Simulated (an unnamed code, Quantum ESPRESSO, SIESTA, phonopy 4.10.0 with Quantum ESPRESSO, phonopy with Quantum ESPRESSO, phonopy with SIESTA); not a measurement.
# Rb3TeBr (Pm-3m): zone-centre modes from displaced atoms

Is this structure of Rb3TeBr (Pm-3m) stable at the zone centre, and do the programs agree?

Main program and level: Quantum ESPRESSO 7.5; DFT LDA, scalar-relativistic, plane waves, JTH PAW pseudopotentials (first level).

The structure was built from a prototype and need not be the compound's stable phase.

**1. The starting structure**

It takes space group Pm-3m (No. 221, cubic). The conventional cell has a = 7.087 Å, b = 7.087 Å, c = 7.087 Å, α = 90.00°, β = 90.00°, γ = 90.00°. Nearest to Te lie 6 Rb at 3.54 Å. Nearest to Rb lie 2 Te at 3.54 Å. Farther neighbours and most contacts between anions are not listed.

Structure file:

```cif
data_structure
_symmetry_space_group_name_H-M 'P 1'
_symmetry_Int_Tables_number 1
_cell_length_a 7.0870
_cell_length_b 7.0870
_cell_length_c 7.0870
_cell_angle_alpha 90.000
_cell_angle_beta 90.000
_cell_angle_gamma 90.000
_cell_volume 355.95
loop_
_atom_site_label
_atom_site_type_symbol
_atom_site_fract_x
_atom_site_fract_y
_atom_site_fract_z
_atom_site_occupancy
Br1 Br 0.00000 0.00000 0.00000 1
Te2 Te 0.50000 0.50000 0.50000 1
Rb3 Rb 0.50000 0.50000 0.00000 1
Rb4 Rb 0.50000 0.00000 0.50000 1
Rb5 Rb 0.00000 0.50000 0.50000 1
```

**2. A probe with smearing**

A cheap run with smearing and empty bands tells whether the crystal has a gap, which sets the smearing width and the k meshes later on.

This step: DFT LDA, scalar-relativistic, plane waves, PAW; PAW set soft_1 (unnamed code).

The input, input.yaml:

```yaml
crystal:
  lattice:
    - [7.087, 0.0, 0.0]
    - [0.0, 7.087, 0.0]
    - [0.0, 0.0, 7.087]
  atoms:
    - { symbol: Br, position: [0.0, 0.0, 0.0] }
    - { symbol: Te, position: [0.5, 0.5, 0.5] }
    - { symbol: Rb, position: [0.5, 0.5, 0.0] }
    - { symbol: Rb, position: [0.5, 0.0, 0.5] }
    - { symbol: Rb, position: [0.0, 0.5, 0.5] }
kpoints:
  mp_grid: { grid: [4, 4, 4] }
hamiltonian:
  xc: lda
  pseudopotentials: { kind: paw, paw: { folder: soft_1 }, xc_functional: pbe }
scf:
  occupations: { method: gaussian, width: 0.1 }
output:
  forces: true
  stress: true
  eigenvalues: true
```

Launch:

```bash
$ dft run input.yaml --threads 4 --pin off --max-ram 9216MiB --backend cpu --events-out ev --progress --plain --runs-dir out
```

Numbers of over 12 decimals in the logs are rounded to 6 here.

What it wrote:

```text
Engine: dft, aarch64-unknown-linux-gnu
Pseudopotentials: kind: paw
Pseudopotential: Br, paw, valence charge 7, recommended cutoff 420 eV (normal), soft_1/Br.paw
Pseudopotential: Te, paw, valence charge 16, recommended cutoff 420 eV (normal), soft_1/Te.paw
Pseudopotential: Rb, paw, valence charge 9, recommended cutoff 420 eV (normal), soft_1/Rb.paw
Functional definition: SPW92
  exchange = slater_x
  correlation = pw_c
Crystal: 5 atoms, lattice volume = 355.949 Å³
Basis set: ecut = 420 eV, 6979 PW (Γ)
Bands: 30, of which v1, the nominal top of the filled ones, is band 25 counted from 1 (24 counted from 0)
Symmetry: 48 space group operations
Space group: Pm-3m (ITA 221), of the structure as read, at distance tolerance 7.1e-5 Å
k-points: 10 of 64
Non-local potential: Br, projectors of the file, l = 0: 2, l = 1: 2, l = 2: 2
Non-local potential: Te, projectors of the file, l = 0: 2, l = 1: 2, l = 2: 2, l = 3: 1
[...]
--- Forces (eV/Å), atoms counted from 1 ---
  atom   1  Br    -0.00000000     0.00000000    -0.00000000
  atom   2  Te     0.00000000    -0.00000000    -0.00000000
  atom   3  Rb    -0.00000000    -0.00000000    -0.00000000
  atom   4  Rb    -0.00000000    -0.00000000     0.00000000
  atom   5  Rb    -0.00000000     0.00000000     0.00000000
  max |Σ_I F_I| component: 4.74e-29 eV/Å
--- Stress (GPa, compression-positive) ---
       -1.145169      -0.000000       0.000000
       -0.000000      -1.145169       0.000000
        0.000000       0.000000      -1.145169
  P = ⅓ Tr σ = -1.1452 GPa (-11.452 kbar)
--- Band table (eV; the first three rows and the last of 10) ---
  k-point 0: bands = [... 21 lower, -0.5739, 0.4272, 0.4272, 0.4272, 1.8373, 3.7627, 3.7627, 4.3633, ... 1 higher]
  k-point 1: bands = [... 21 lower, -0.5724, 0.0659, 0.3966, 0.3966, 2.2219, 3.7338, 4.0147, 4.4538, ... 1 higher]
  k-point 2: bands = [... 21 lower, -0.5707, -0.2256, 0.3668, 0.3668, 2.9389, 3.1130, 4.5696, 4.5794, ... 1 higher]
  k-point 9: bands = [... 21 lower, -0.6062, -0.2838, -0.2838, -0.2838, 4.1981, 4.3007, 4.3007, 4.3007, ... 1 higher]
[key lines of the parts left out:]
SCF converged after 10 iterations
Free energy (F): -19038.083130 eV
Fermi energy:    1.136262 eV
```

It took 1.6 s on 4 threads of Arm Neoverse V2, shared host; peak memory 0.6 GiB; 5.9 s of CPU time.

Worked out from the results:

```
pressure          : -1.145 GPa
gap on the k-mesh : 1.410 eV
volume per atom   : 71.19 Å³
```

A gap of 1.4 eV opens on this mesh, so the crystal is taken as an insulator; the start stands at -1.1 GPa.

**3. The level's own cell, Quantum ESPRESSO LDA**

A level has its own equilibrium cell, which is sought here; levels that aren't relaxed below take the first one's cell. Plane waves with JTH PAW potentials: the basis doesn't move with the atoms and converges with the cutoff.

This step: DFT LDA, scalar-relativistic, plane waves, JTH PAW pseudopotentials (Quantum ESPRESSO 7.5).

The input, relax.py:

```python
import os
import numpy as np
from ase.io import read, write
from ase.calculators.espresso import Espresso, EspressoProfile
from ase.constraints import FixSymmetry
from ase.optimize import BFGS
from ase.filters import FrechetCellFilter

def calculator(label):
    return Espresso(profile=EspressoProfile(command='mpirun -n 4 pw.x -nk 4', pseudo_dir=os.path.abspath('pseudo')), directory=label,
                    pseudopotentials={'Br': 'Br.upf', 'Te': 'Te.upf', 'Rb': 'Rb.upf'}, kpts=(4, 4, 4),
                    input_data=dict(ecutwfc=54.0, ecutrho=270.0, occupations='smearing', smearing='gaussian', degauss=0.002, conv_thr=1e-10,
                                    mixing_beta=0.7, electron_maxstep=200, tprnfor=True, tstress=True, disk_io='none'))

atoms = read('POSCAR')
atoms.set_constraint(FixSymmetry(atoms, symprec=1e-3))
atoms.calc = calculator('relax')
opt = BFGS(FrechetCellFilter(atoms), trajectory='relax.traj')
if not opt.run(fmax=0.002, steps=80):
    raise RuntimeError('relaxation not converged')
print('cell', atoms.cell.cellpar().round(4), 'volume per atom', round(atoms.get_volume() / len(atoms), 4))
```

The input, POSCAR:

```
Br Te Rb
 1.0000000000000000
     7.0869999999999997    0.0000000000000000    0.0000000000000000
     0.0000000000000000    7.0869999999999997    0.0000000000000000
     0.0000000000000000    0.0000000000000000    7.0869999999999997
 Br  Te  Rb 
   1   1   3
Direct
  0.0000000000000000  0.0000000000000000  0.0000000000000000
  0.5000000000000000  0.5000000000000000  0.5000000000000000
  0.5000000000000000  0.5000000000000000  0.0000000000000000
  0.5000000000000000  0.0000000000000000  0.5000000000000000
  0.0000000000000000  0.5000000000000000  0.5000000000000000
```

Launch:

```bash
$ python relax.py
```

What it wrote:

```text
[clock times left out]
Step          Energy          fmax
BFGS:    0   -16971.550586        0.491990
BFGS:    1   -16971.560860        0.482760
BFGS:    2   -16971.761311        0.168682
BFGS:    3   -16971.781835        0.046656
BFGS:    4   -16971.783361        0.003074
BFGS:    5   -16971.783366        0.000055
cell [ 6.6842  6.6842  6.6842 90.     90.     90.    ] volume per atom 59.727
```

Step by step:

```csv
step,energy less that of the first step (eV),volume (Å³)
1,0.0000,355.95
2,-0.0103,354.45
3,-0.2107,314.37
4,-0.2312,294.75
5,-0.2328,298.89
6,-0.2328,298.63
```

```csv
"conventional cell, symmetrised",before,after,change
a (Å),7.087,6.684,-5.7 %
b (Å),7.087,6.684,-5.7 %
c (Å),7.087,6.684,-5.7 %
volume (Å³/atom),71.19,59.73,-16.1 %
```

Final coordinates:

```xyz
5
Lattice="6.6842 0.0000 0.0000 0.0000 6.6842 0.0000 0.0000 0.0000 6.6842" Properties=species:S:1:pos:R:3 pbc="T T T"
Br    0.0000    0.0000    0.0000
Te    3.3421    3.3421    3.3421
Rb    3.3421    3.3421    0.0000
Rb    3.3421    0.0000    3.3421
Rb    0.0000    3.3421    3.3421
```

Numbers from this step:

```yaml
volume_per_atom: 59.73 Å³
```

The cutoff is raised for this step, since the stress converges more slowly than the forces and a low one would shrink the cell.

**4. Displaced cells, Quantum ESPRESSO LDA (own cell)**

At the zone centre all cells move alike, so single atoms of the unit cell are moved, by 0.02 Å along the few directions that symmetry leaves unlike.

The input, forces.py:

```python
import os
import numpy as np
from ase.io import read, write
from ase.calculators.espresso import Espresso, EspressoProfile
from glob import glob

def calculator(label):
    return Espresso(profile=EspressoProfile(command='mpirun -n 4 pw.x -nk 4', pseudo_dir=os.path.abspath('pseudo')), directory=label,
                    pseudopotentials={'Br': 'Br.upf', 'Te': 'Te.upf', 'Rb': 'Rb.upf'}, kpts=(4, 4, 4),
                    input_data=dict(ecutwfc=40.0, ecutrho=200.0, occupations='smearing', smearing='gaussian', degauss=0.002, conv_thr=1e-10,
                                    mixing_beta=0.7, electron_maxstep=200, tprnfor=True, tstress=False, disk_io='none'))

forces = []
for name in sorted(glob('POSCAR-*')):
    atoms = read(name, format='vasp')
    atoms.calc = calculator(name.replace('POSCAR', 'disp'))
    forces.append(atoms.get_forces())
    print(name, 'energy', round(atoms.get_potential_energy(), 6), 'eV  largest force', round(float(abs(forces[-1]).max()), 5), 'eV/A', flush=True)
np.save('forces.npy', np.array(forces))
```

The input, POSCAR:

```
Br Te Rb
 1.0000000000000000
     6.6841599000000000    0.0000000000000000    0.0000000000000000
     0.0000000000000000    6.6841599000000000    0.0000000000000000
     0.0000000000000000    0.0000000000000000    6.6841599000000000
 Br  Te  Rb 
   1   1   3
Direct
  0.0000000000000000  0.0000000000000000  0.0000000000000000
  0.5000000000000000  0.5000000000000000  0.5000000000000000
  0.5000000000000000  0.5000000000000000  0.0000000000000000
  0.5000000000000000  0.0000000000000000  0.5000000000000000
  0.0000000000000000  0.5000000000000000  0.5000000000000000
```

The input, displace.py:

```python
import phonopy
from phonopy.interface.calculator import read_crystal_structure, write_supercells_with_displacements

cell, info = read_crystal_structure('POSCAR', interface_mode='vasp')
ph = phonopy.Phonopy(cell, supercell_matrix=[1, 1, 1], primitive_matrix='P')
ph.generate_displacements(distance=0.02)
write_supercells_with_displacements('vasp', ph.supercell, ph.supercells_with_displacements)
ph.save('phonopy_disp.yaml')
print(len(ph.supercells_with_displacements), 'displaced supercells of', len(ph.supercell), 'atoms')
```

Launch:

```bash
$ python displace.py
$ python forces.py
```

What it wrote:

```text
POSCAR-001 energy -16971.779415 eV  largest force 0.00681 eV/A
POSCAR-002 energy -16971.778662 eV  largest force 0.06914 eV/A
POSCAR-003 energy -16971.778963 eV  largest force 0.05841 eV/A
```

The largest force components lie between 0.0068 and 0.069 eV/Å. The forces are taken at 40 Ry, well under the cutoff of the relaxation, so they carry a larger basis error.

**5. From forces to phonons, Quantum ESPRESSO LDA (own cell)**

Forces over shifts give the constants, symmetry fills in the rest, and the drift of the forces is removed so that the acoustic modes vanish at Γ.

The input, phonons.py:

```python
import numpy as np
import phonopy

ph = phonopy.load('phonopy_disp.yaml', produce_fc=False, is_nac=False)
f = np.load('forces.npy')
ph.forces = f - f.mean(axis=1, keepdims=True)
ph.produce_force_constants()
ph.symmetrize_force_constants()
ph.run_qpoints([[0, 0, 0]])
print('THz', np.round(ph.qpoints.frequencies[0], 3))
ph.set_irreps([0, 0, 0], degeneracy_tolerance=0.05)
ph.show_irreps()
```

Launch:

```bash
$ python phonons.py
```

What it wrote:

```text
THz [-1.482 -1.482 -1.482 -0.923 -0.923 -0.923 -0.     0.     0.     1.224
  1.224  1.224  4.209  4.209  4.209]

-------------------------------
  Irreducible representations
-------------------------------
q-point: [0. 0. 0.]
Point group: m-3m
Point group at q-point: m-3m

Original rotation matrices:

     1         2         3         4         5         6
 --------  --------  --------  --------  --------  --------
  1  0  0  -1  0  0   0 -1  0   0  1  0  -1  0  0   1  0  0
  0  1  0   0 -1  0   1  0  0  -1  0  0   0 -1  0   0  1  0
  0  0  1   0  0 -1   0  0  1   0  0 -1   0  0  1   0  0 -1

     7         8         9        10        11        12
 --------  --------  --------  --------  --------  --------
  0  1  0   0 -1  0   1  0  0  -1  0  0   0 -1  0   0  1  0
 -1  0  0   1  0  0   0 -1  0   0  1  0  -1  0  0   1  0  0
  0  0  1   0  0 -1   0  0 -1   0  0  1   0  0 -1   0  0  1

    13        14        15        16        17        18
 --------  --------  --------  --------  --------  --------
 -1  0  0   1  0  0   0  1  0   0 -1  0   0  0  1   0  0 -1
  0  1  0   0 -1  0   1  0  0  -1  0  0   1  0  0  -1  0  0
  0  0 -1   0  0  1   0  0 -1   0  0  1   0  1  0   0 -1  0

    19        20        21        22        23        24
 --------  --------  --------  --------  --------  --------
  0  0  1   0  0 -1   0  0  1   0  0 -1   0  0  1   0  0 -1
  0 -1  0   0  1  0  -1  0  0   1  0  0   0  1  0   0 -1  0
  1  0  0  -1  0  0   0 -1  0   0  1  0  -1  0  0   1  0  0

    25        26        27        28        29        30
 --------  --------  --------  --------  --------  --------
  0  0 -1   0  0  1   0  0 -1   0  0  1   0  0 -1   0  0  1
  1  0  0  -1  0  0   0 -1  0   0  1  0  -1  0  0   1  0  0
  0 -1  0   0  1  0  -1  0  0   1  0  0   0  1  0   0 -1  0

    31        32        33        34        35        36
 --------  --------  --------  --------  --------  --------
  0  0 -1   0  0  1   0  1  0   0 -1  0   1  0  0  -1  0  0
[...]
37        38        39        40        41        42
 --------  --------  --------  --------  --------  --------
[...]
43        44        45        46        47        48
 --------  --------  --------  --------  --------  --------
[...]
Transformation matrix:

 1.000  0.000  0.000
 0.000  1.000  0.000
 0.000  0.000  1.000

Rotation matrices after transformation matrix:

     E         i        C4        S4       C4^2       sgh
 --------  --------  --------  --------  --------  --------
[...]
C4        S4       C4^2       sgh       C2        sgd
 --------  --------  --------  --------  --------  --------
[...]
C4^2       sgh       C2        sgd       C3        S6
 --------  --------  --------  --------  --------  --------
[...]
C2        sgd       C3        S6        C4        S4
 --------  --------  --------  --------  --------  --------
[...]
C3        S6        C2        sgd       C3        S6
 --------  --------  --------  --------  --------  --------
[...]
C4        S4        C3        S6        C4        S4
 --------  --------  --------  --------  --------  --------
[...]
0  1  0   0 -1  0   0  0  1   0  0 -1   0  0  1   0  0 -1
  1  0  0  -1  0  0   1  0  0  -1  0  0   0 -1  0   0  1  0

    C3        S6        C2        sgd       C3        S6
 --------  --------  --------  --------  --------  --------
  0 -1  0   0  1  0  -1  0  0   1  0  0   0 -1  0   0  1  0
  0  0  1   0  0 -1   0  0  1   0  0 -1   0  0 -1   0  0  1
 -1  0  0   1  0  0   0  1  0   0 -1  0   1  0  0  -1  0  0

    C2        sgd       C3        S6        C4        S4
 --------  --------  --------  --------  --------  --------
 -1  0  0   1  0  0   0  1  0   0 -1  0   1  0  0  -1  0  0
  0  0 -1   0  0  1   0  0 -1   0  0  1   0  0 -1   0  0  1
  0 -1  0   0  1  0  -1  0  0   1  0  0   0  1  0   0 -1  0

Character table:

  1 (  -1.482): T1u
    ( 3,   0.0) ( 3, 180.0) ( 1,   0.0) ( 1, 180.0) ( 1, 180.0) ( 1,   0.0)
    ( 1,   0.0) ( 1, 180.0) ( 1, 180.0) ( 1,   0.0) ( 1, 180.0) ( 1,   0.0)
    ( 1, 180.0) ( 1,   0.0) ( 1, 180.0) ( 1,   0.0) ( 0,   0.0) ( 0,   0.0)
    ( 1, 180.0) ( 1,   0.0) ( 0,   0.0) ( 0,   0.0) ( 1,   0.0) ( 1, 180.0)
    ( 0,   0.0) ( 0,   0.0) ( 1, 180.0) ( 1,   0.0) ( 0,   0.0) ( 0,   0.0)
    ( 1,   0.0) ( 1, 180.0) ( 0,   0.0) ( 0,   0.0) ( 1,   0.0) ( 1, 180.0)
    ( 0,   0.0) ( 0,   0.0) ( 1, 180.0) ( 1,   0.0) ( 0,   0.0) ( 0,   0.0)
    ( 1, 180.0) ( 1,   0.0) ( 0,   0.0) ( 0,   0.0) ( 1,   0.0) ( 1, 180.0)

  4 (  -0.923): T2u
    ( 3,   0.0) ( 3, 180.0) ( 1, 180.0) ( 1,   0.0) ( 1, 180.0) ( 1,   0.0)
    ( 1, 180.0) ( 1,   0.0) ( 1, 180.0) ( 1,   0.0) ( 1,   0.0) ( 1, 180.0)
    ( 1, 180.0) ( 1,   0.0) ( 1,   0.0) ( 1, 180.0) ( 0,   0.0) ( 0,   0.0)
    ( 1,   0.0) ( 1, 180.0) ( 0,   0.0) ( 0,   0.0) ( 1, 180.0) ( 1,   0.0)
    ( 0,   0.0) ( 0,   0.0) ( 1,   0.0) ( 1, 180.0) ( 0,   0.0) ( 0,   0.0)
    ( 1, 180.0) ( 1,   0.0) ( 0,   0.0) ( 0,   0.0) ( 1, 180.0) ( 1,   0.0)
    ( 0,   0.0) ( 0,   0.0) ( 1,   0.0) ( 1, 180.0) ( 0,   0.0) ( 0,   0.0)
    ( 1,   0.0) ( 1, 180.0) ( 0,   0.0) ( 0,   0.0) ( 1, 180.0) ( 1,   0.0)

  7 (   0.000): T1u
[...]
10 (   1.224): T1u
[...]
13 (   4.209): T1u
    ( 3,   0.0) ( 3, 180.0) ( 1,   0.0) ( 1, 180.0) ( 1, 180.0) ( 1,   0.0)
    ( 1,   0.0) ( 1, 180.0) ( 1, 180.0) ( 1,   0.0) ( 1, 180.0) ( 1,   0.0)
    ( 1, 180.0) ( 1,   0.0) ( 1, 180.0) ( 1,   0.0) ( 0,   0.0) ( 0,   0.0)
    ( 1, 180.0) ( 1,   0.0) ( 0,   0.0) ( 0,   0.0) ( 1,   0.0) ( 1, 180.0)
    ( 0,   0.0) ( 0,   0.0) ( 1, 180.0) ( 1,   0.0) ( 0,   0.0) ( 0,   0.0)
    ( 1,   0.0) ( 1, 180.0) ( 0,   0.0) ( 0,   0.0) ( 1,   0.0) ( 1, 180.0)
    ( 0,   0.0) ( 0,   0.0) ( 1, 180.0) ( 1,   0.0) ( 0,   0.0) ( 0,   0.0)
    ( 1, 180.0) ( 1,   0.0) ( 0,   0.0) ( 0,   0.0) ( 1,   0.0) ( 1, 180.0)
```

Numbers from this step:

* highest optical zone-centre mode (no LO-TO term): 140.4 cm⁻¹
* lowest optical zone-centre mode: -49.43 cm⁻¹

No LO-TO term; unit eigenvectors of the mass-weighted matrix. The modes at Γ (shares of kinetic energy by element, %) (negative means imaginary):

```csv
mode,frequency (cm⁻¹),symmetry,Br %,Te %,Rb %
1,-49.4,T1u,60,1,40
2,-49.4,T1u,60,1,40
3,-49.4,T1u,60,1,40
4,-30.8,T2u,0,0,100
5,-30.8,T2u,0,0,100
6,-30.8,T2u,0,0,100
7,0.0,T1u,17,28,55
8,0.0,T1u,17,28,55
9,0.0,T1u,17,28,55
10,40.8,T1u,23,37,40
11,40.8,T1u,23,37,40
12,40.8,T1u,23,37,40
13,140.4,T1u,0,34,66
14,140.4,T1u,0,34,66
15,140.4,T1u,0,34,66
```

Displacements in mode 3 (-49.4 cm⁻¹), the largest set to 1:
```
Br1  0.00 -0.66  1.00
Te2  0.00 -0.06  0.09
Rb3  0.00  0.37  0.04
Rb4  0.00 -0.02 -0.56
Rb5  0.00  0.37 -0.56
```

Displacements in mode 12 (40.8 cm⁻¹), the largest set to 1:
```
Br1  0.00 -0.40 -1.00
Te2  0.00  0.40  1.00
Rb3  0.00 -0.27  0.80
Rb4  0.00  0.32 -0.68
Rb5  0.00 -0.27 -0.68
```

The lowest optical mode at Γ is imaginary, 49i cm⁻¹.

**6. Displaced cells, SIESTA LDA TZP**

Strictly confined atomic orbitals (TZP) keep the basis small; forces then carry an error of the basis and a ripple from the real-space grid.

This step: DFT LDA, numerical atomic orbitals (TZP), PseudoDojo norm-conserving pseudopotentials converted to PSML (SIESTA 5.4.2).

The input, forces.py:

```python
import os
import numpy as np
from ase.io import read, write
from ase.units import Rydberg
from ase.calculators.siesta import Siesta
from ase.calculators.siesta.parameters import Species
from glob import glob

def calculator(label):
    return Siesta(label='siesta', directory=label, command='mpirun -n 4 siesta < PREFIX.fdf > PREFIX.out', xc='PW92', basis_set='TZP',
                  energy_shift=0.02 * Rydberg, mesh_cutoff=800 * Rydberg, spin='non-polarized', pseudo_path=os.path.abspath('pseudo'), symlink_pseudos=True,
                  species=[Species(symbol=e, basis_set='TZP', pseudopotential=e + '.psml') for e in ['Br', 'Te', 'Rb']],
                  fdf_arguments={'kgrid.MonkhorstPack': ['4 0 0 0.0', '0 4 0 0.0', '0 0 4 0.0'], 'SCF.DM.Tolerance': 1e-6, 'MaxSCFIterations': 200, 'SCF.MustConverge': True,
                                 'ElectronicTemperature': '0.01 eV', 'SCF.Mixer.Weight': 0.2, 'SCF.Mixer.History': 8, 'Diag.ParallelOverK': True,
                                 'Grid.CellSampling': ['0.5 0.5 0.0', '0.5 0.0 0.5', '0.0 0.5 0.5']})

forces = []
for name in sorted(glob('POSCAR-*')):
    atoms = read(name, format='vasp')
    atoms.calc = calculator(name.replace('POSCAR', 'disp'))
    forces.append(atoms.get_forces())
    print(name, 'energy', round(atoms.get_potential_energy(), 6), 'eV  largest force', round(float(abs(forces[-1]).max()), 5), 'eV/A', flush=True)
np.save('forces.npy', np.array(forces))
```

POSCAR is that of step 4.

displace.py is that of step 4.

Launch:

```bash
$ python displace.py
$ python forces.py
```

What it wrote:

```text
POSCAR-001 energy -5485.717296 eV  largest force 0.01214 eV/A
POSCAR-002 energy -5485.716345 eV  largest force 0.08442 eV/A
POSCAR-003 energy -5485.716717 eV  largest force 0.07035 eV/A
```

Numbers from this step:

| Item | Value |
| --- | --- |
| net force left over, by displaced cell | 1.00e-5, 4.00e-5, 0 eV/Å |

The largest force components lie between 0.012 and 0.084 eV/Å.

(Part 1 of 2 ends here.)

[Host names and launcher messages were left out of these logs when they were recorded.]

[Logs are printed without paths, hosts, clocks, repeated set-up lines and the standing remarks that a program may print on its own settings, such as how far it seeks lower states.]

[Hosts, paths, dates, database ids (printed as entryN), source tags and the programs' standing remarks are cut or masked in the printed files.]
